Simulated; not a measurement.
# LiTaS3 (model cell, started as cubic perovskite with Ta in the octahedra): phonon inputs changed, part 2 of 2

Aim: a phonon run on LiTaS3 (model cell, started as cubic perovskite with Ta in the octahedra) at the usual settings, then tests of other inputs against it.

DFT PBEsol, scalar-relativistic, plane waves, PAW; PAW set soft_1.

So far, highest frequency on the path or at a solved wavevector (cm⁻¹): step 3 (phonons on a q mesh) 516.

The structure was built from a prototype and need not be the compound's stable phase.

### 4. Test: SCF threshold 0.001 eV

The change under test: SCF threshold 0.001 eV. Left out, the threshold of a response run is 1e-10 eV or tighter, since second derivatives need a tighter ground state than energies do; the typed value is looser. Against the base run the input also has a cap on SCF iterations.

Input file input.yaml:

```yaml
crystal:
  lattice:
    - [4.7703316616, 0.0, 0.0]
    - [0.0, 4.7703316616, 0.0]
    - [0.0, 0.0, 4.7703316616]
  atoms:
    - { symbol: Li, position: [0.0, 0.0, 0.0] }
    - { symbol: Ta, position: [0.5, 0.5, 0.5] }
    - { symbol: S, position: [0.5, 0.5, 0.0] }
    - { symbol: S, position: [0.5, 0.0, 0.5] }
    - { symbol: S, position: [0.0, 0.5, 0.5] }
kpoints:
  mp_grid: { grid: [8, 8, 8] }
hamiltonian:
  xc: pbesol
  pseudopotentials: { kind: paw, paw: { folder: soft_1 }, xc_functional: pbe }
scf:
  occupations: { method: methfessel_paxton, width: 0.2 }
  max_iter: 60
  convergence: { dr2_threshold: 0.001 }
output:
  eigenvalues: true
phonons:
  method: dfpt
  qmesh: [2, 2, 2]
  temperatures: { t_max: 1000, t_step: 50 }
  qpath:
    path:
      - [[0.0, 0.0, 0.0], [0.0, 0.5, 0.0], [0.5, 0.5, 0.0], [0.0, 0.0, 0.0], [0.5, 0.5, 0.5], [0.0, 0.5, 0.0]]
      - [[0.5, 0.5, 0.5], [0.5, 0.5, 0.0]]
    npoints: 10
```

Command:

```sh
> dft run input.yaml --threads 8 --pin off --max-ram 16384MiB --backend cpu --events-out ev --progress --plain --runs-dir out
```

Numbers of over 12 decimals in the logs are rounded to 6 here.

What it wrote:

```text
[...]
Crystal: 5 atoms, lattice volume = 108.554 Å³
Basis set: ecut = 420 eV, 2103 PW (Γ), exchange–correlation on 64×64×64 points (8 copies of the dense FFT grid, shifted against one another)
Bands: 22, of which v1, the nominal top of the filled ones, is band 17 counted from 1 (16 counted from 0)
Symmetry: 48 space group operations
k-points: 35 of 512
[...]
SCF iter   1: F=—  HF=-12669.310955 eV  |F-HF|=—  |Δ(HF+E_count)|=         —  Δρ=3.06e-2  dr2=1.79e0  ethr=3.10e-3  ⟨swp⟩=6.1  Hψ=4118  notcnv=0
[...]
SCF iter   7: F=-12668.911948 eV  HF=-12668.911946 eV  |F-HF|=2.10e-6  |Δ(HF+E_count)|=   3.03e-5  S|Δr|=    0.00e0  Δρ=3.72e-5  dr2=1.97e-6  ethr=1.16e-7  ⟨swp⟩=13.5  Hψ=7165  notcnv=0
SCF 1 converged in 7 iterations: F = -12668.911948 eV  dr2 = 1.97e-6
  Residual-converged pass: ⟨swp⟩=1.1  Hψ=912  notcnv=0  max |occ|·‖R‖ = 7.0e-9 eV (tolerance 1.0e-8 eV)  dr2=1.97e-6  dr2_onsite=3.24e-8  max |Δocc| = 1.4e-10
[...]
SCF iter   2: F=-12668.911948 eV  HF=-12668.911948 eV  |F-HF|=2.03e-7  |Δ(HF+E_count)|=   3.12e-6  S|Δr|=    0.00e0  Δρ=1.25e-5  dr2=2.93e-7  ethr=5.85e-9  ⟨swp⟩=6.4  Hψ=2734  notcnv=0
SCF 2 converged in 2 iterations: F = -12668.911948 eV  dr2 = 2.93e-7
[...]
SCF converged after 7 iterations
[...]
Free energy (F): -12668.911948 eV
[...]
Internal energy: -12668.915421 eV  (E = F + TS)
E sigma→0 (E₀):  -12668.912816 eV
Entropy (-TS):   0.003473 eV (0.695 meV/atom)
Fermi energy:    6.144646 eV
[...]
--- Band table (eV; the first three rows and the last of 35) ---
  k-point 0: bands = [... 13 lower, 4.8179, 5.4030, 5.4030, 5.4030, 5.4201, 5.4201, 5.4201, 8.1427, ... 1 higher]
  k-point 1: bands = [... 13 lower, 4.7380, 4.8151, 5.2175, 5.2175, 5.4288, 6.2614, 6.2614, 8.1518, ... 1 higher]
  k-point 2: bands = [... 13 lower, 3.9792, 4.5576, 5.2256, 5.2256, 5.4499, 7.2694, 7.2694, 8.1704, ... 1 higher]
  k-point 34: bands = [... 13 lower, 1.2156, 6.2478, 6.2478, 6.2478, 8.4894, 8.8945, 8.8945, 8.8945, ... 1 higher]
[...]
ASR residual: 1.473e-2 → 0.000e0 eV/Å²; symmetrization residual: 4.866e-7 eV/Å²
  ASR residual per site (eV/Å²): 4.37e-3 1.47e-2 7.92e-3 7.92e-3 7.92e-3
[...]
--- Phonons (arbitrary-q DFPT): 4 irreducible q on the 2×2×2 mesh ---
[...]
interpolated dispersion: 62 rows × 15 modes
[...]
```

Run time: 69 s. Hardware: 8 threads of Arm Neoverse V2, shared host; peak memory 1.1 GiB; 8.6 min of CPU time.

This step gave:

* sum-rule residual before enforcement: 0.01473 eV/Å²

Frequencies (cm⁻¹) solved at each irreducible wavevector; negative means imaginary. Frequencies by wavevector, by row:

```
q in reciprocal lattice units  star  mode 1  mode 2  mode 3  mode 4  mode 13  mode 14  mode 15
                        0 0 0     1  -176.6  -176.6  -176.6       0    363.1    363.1    363.1
                     0 0 -0.5     3  -169.6  -169.6  -134.7   -25.4    360.1    360.1    456.9
                  0 -0.5 -0.5     3  -164.3  -164.3  -159.5  -130.8    204.7    357.5    490.9
               -0.5 -0.5 -0.5     1  -167.5  -167.5  -167.5  -142.6    202.9    202.9    516.2
```

Patterns of degenerate modes are one choice out of their space. Modes at Γ, with each element's share of the kinetic energy (negative means imaginary):

```
mode  frequency (cm⁻¹)  symmetry  Li %  Ta %  S %
   1            -176.6       T1u    95     0    5
   2            -176.6       T1u    95     0    5
   3            -176.6       T1u    95     0    5
   4               0.0  acoustic     2    64   34
   5               0.0  acoustic     2    64   34
   6               0.0  acoustic     2    64   34
   7              40.4       T1u     3    34   64
   8              40.4       T1u     3    34   64
   9              40.4       T1u     3    34   64
  10              56.9       T2u     0     0  100
  11              56.9       T2u     0     0  100
  12              56.9       T2u     0     0  100
  13             363.1       T1u     0     3   97
  14             363.1       T1u     0     3   97
  15             363.1       T1u     0     3   97
```

With SCF threshold 0.001 eV the modes on the same q mesh, paired by rank, move by up to 0.2 cm⁻¹. The program converged the ground state far past the typed threshold, as a response run does, so the frequencies hardly move; the sum-rule residuals can still show it.

### 5. Test: Gaussian smearing 0.3 eV

The change under test: Gaussian smearing 0.3 eV. Smearing changes how the states near the Fermi level or the gap screen a displacement.

Edit input.yaml of step 4 so:

```diff
@@ -17,5 +17,3 @@
 scf:
-  occupations: { method: methfessel_paxton, width: 0.2 }
-  max_iter: 60
-  convergence: { dr2_threshold: 0.001 }
+  occupations: { method: gaussian, width: 0.3 }
 output:
```

What it wrote:

```text
[...]
Crystal: 5 atoms, lattice volume = 108.554 Å³
Basis set: ecut = 420 eV, 2103 PW (Γ), exchange–correlation on 64×64×64 points (8 copies of the dense FFT grid, shifted against one another)
Bands: 22, of which v1, the nominal top of the filled ones, is band 17 counted from 1 (16 counted from 0)
Symmetry: 48 space group operations
k-points: 35 of 512
[...]
SCF iter   1: F=—  HF=-12669.382894 eV  |F-HF|=—  |Δ(HF+E_count)|=         —  Δρ=3.10e-2  dr2=1.89e0  ethr=3.10e-3  ⟨swp⟩=7.4  Hψ=9179  notcnv=0
automatic band count: the SCF goes on with 27 bands, as 22 were too few: they end inside the smearing window of the response
[...]
SCF iter   2: F=—  HF=-12669.104357 eV  |F-HF|=—  |Δ(HF+E_count)|=   2.79e-1  Δρ=1.75e-2  dr2=6.88e-1  ethr=3.10e-3  ⟨swp⟩=1.0  Hψ=1225  notcnv=0  defer=1
[...]
SCF iter  11: F=-12668.952127 eV  HF=-12668.952127 eV  |F-HF|=1.82e-12  |Δ(HF+E_count)|=  4.47e-10  Δρ=6.77e-8  dr2=7.59e-12  ethr=1.00e-12  ⟨swp⟩=12.9  Hψ=6135  notcnv=0
SCF 1 converged in 11 iterations: F = -12668.952127 eV  dr2 = 7.59e-12
[...]
SCF iter   7: F=-12668.952127 eV  HF=-12668.952127 eV  |F-HF|=3.64e-12  |Δ(HF+E_count)|=  1.09e-11  Δρ=2.37e-8  dr2=3.75e-13  ethr=1.00e-12  ⟨swp⟩=3.4  Hψ=1772  notcnv=0
SCF 2 converged in 7 iterations: F = -12668.952127 eV  dr2 = 3.75e-13
[...]
WARN: eigensolver did not converge (k=4): 1 band(s) unlocked after 2 eigensolves, warm-restarted (20 sweeps on the last) at ethr=1.09e-12 eV (storage-precision floor; scheduled 1.00e-12 eV) (lowest unlocked band 26, counted from 0; max residual 8.32e-6 eV among the unlocked bands, 8.32e-6 eV over every band; other slots of this pass that fall short are told together in one closing line; warning suppressed until the next SCF loop or pass starts)
[...]
SCF converged after 11 iterations
Free energy (F): -12668.952127 eV
[...]
Internal energy: -12668.873808 eV  (E = F + TS)
E sigma→0 (E₀):  -12668.912967 eV
Entropy (-TS):   -0.078319 eV (-15.664 meV/atom)
Fermi energy:    6.146407 eV
[...]
--- Band table (eV; the first three rows and the last of 35) ---
  k-point 0: bands = [... 13 lower, 4.8052, 5.3986, 5.3986, 5.3986, 5.4574, 5.4574, 5.4574, 8.1817, ... 6 higher]
  k-point 1: bands = [... 13 lower, 4.7252, 4.8121, 5.2141, 5.2141, 5.4662, 6.2819, 6.2819, 8.1909, ... 6 higher]
  k-point 2: bands = [... 13 lower, 3.9729, 4.5449, 5.2193, 5.2193, 5.4876, 7.2914, 7.2914, 8.2096, ... 6 higher]
  k-point 34: bands = [... 13 lower, 1.2155, 6.2330, 6.2330, 6.2330, 8.4809, 8.9312, 8.9312, 8.9312, ... 6 higher]
[...]
ASR residual: 5.686e-5 → 0.000e0 eV/Å²; symmetrization residual: 1.818e-6 eV/Å²
  ASR residual per site (eV/Å²): 5.44e-6 5.69e-5 1.78e-5 1.78e-5 1.78e-5
[...]
--- Phonons (arbitrary-q DFPT): 4 irreducible q on the 2×2×2 mesh ---
[...]
interpolated dispersion: 62 rows × 15 modes
[...]
```

Run time: 78 s. Hardware: 8 threads; peak memory 1.1 GiB.

This step gave:

```yaml
sum_rule_residual_before_enforcement: 5.69e-5 eV/Å²
lowest_frequency_on_the_path: -176.2 cm⁻¹
highest_frequency_on_the_path_or_at_a_solved_wavevector: 514.7 cm⁻¹
highest_optical_mode_at_the_zone_centre_no_lo_to_term: 366.7 cm⁻¹
lowest_optical_zone_centre_mode: -176.2 cm⁻¹
lowest_mode_on_the_q_mesh_acoustic_modes_at_gamma_apart: -176.2 cm⁻¹
```

Frequencies (cm⁻¹) solved at each irreducible wavevector; negative means imaginary. Frequencies by wavevector, by row:

```
q in reciprocal lattice units  star  mode 1  mode 2  mode 3  mode 4  mode 13  mode 14  mode 15
                        0 0 0     1  -176.2  -176.2  -176.2       0    366.7    366.7    366.7
                     0 0 -0.5     3  -169.2  -169.2    -134   -22.5    363.1    363.1    450.7
                  0 -0.5 -0.5     3  -163.3  -163.3  -159.3    -125    284.2    359.8    486.4
               -0.5 -0.5 -0.5     1  -167.2  -167.2  -167.2  -123.4    206.5    206.5    514.7
```

Patterns of degenerate modes are one choice out of their space. The modes at Γ (shares of kinetic energy by element, %) (negative means imaginary):

```
mode  frequency (cm⁻¹)  symmetry  Li %  Ta %  S %
   1            -176.2       T1u    95     0    5
   2            -176.2       T1u    95     0    5
   3            -176.2       T1u    95     0    5
   4               0.0  acoustic     2    64   34
   5               0.0  acoustic     2    64   34
   6               0.0  acoustic     2    64   34
   7              69.8       T2u     0     0  100
   8              69.8       T2u     0     0  100
   9              69.8       T2u     0     0  100
  10              71.3       T1u     2    33   65
  11              71.3       T1u     2    33   65
  12              71.3       T1u     2    33   65
  13             366.7       T1u     0     3   97
  14             366.7       T1u     0     3   97
  15             366.7       T1u     0     3   97
```

With Gaussian smearing 0.3 eV the modes on the same q mesh, paired by rank, move by up to 296.0 cm⁻¹.

### 6. Summary of results

```
highest optical mode at the zone centre (no LO-TO term), base                     : 363 cm⁻¹
lowest optical zone-centre mode, base                                             : -177 cm⁻¹
highest optical mode at the zone centre (no LO-TO term), SCF threshold 0.001 eV   : 363 cm⁻¹
lowest optical zone-centre mode, SCF threshold 0.001 eV                           : -177 cm⁻¹
highest optical mode at the zone centre (no LO-TO term), Gaussian smearing 0.3 eV : 367 cm⁻¹
lowest optical zone-centre mode, Gaussian smearing 0.3 eV                         : -176 cm⁻¹
```

What this shows: Of the tests that ran, the largest move (296.0 cm⁻¹) comes with Gaussian smearing 0.3 eV. With SCF threshold 0.001 eV the modes on the same q mesh, paired by rank, move by up to 0.2 cm⁻¹. The program converged the ground state far past the typed threshold, as a response run does, so the frequencies hardly move; the sum-rule residuals can still show it. With Gaussian smearing 0.3 eV the modes on the same q mesh, paired by rank, move by up to 296.0 cm⁻¹. The base run itself has imaginary modes: it ran to its end, but the structure is not a minimum. With no gap, or one that is small against the smearing, the frequencies hang on the k mesh and the smearing, most of all near Kohn anomalies. Spin-orbit coupling is left out, which can matter for the heavy elements here. The PAW files were made for PBE and serve the other functionals too. A phonon run warned that its eigensolver left some bands unconverged in a pass. The starting cell was built on a prototype and not taken from a measurement, so the phase need not exist. These are harmonic frequencies at zero temperature: anharmonic shifts, linewidths and thermal expansion are left out.

[Logs are printed without paths, hosts, clocks, repeated set-up lines and the standing remarks that a program may print on its own settings, such as how far it seeks lower states.]

[Hosts, paths, dates, database ids (printed as entryN), source tags and the programs' standing remarks are cut or masked in the printed files.]
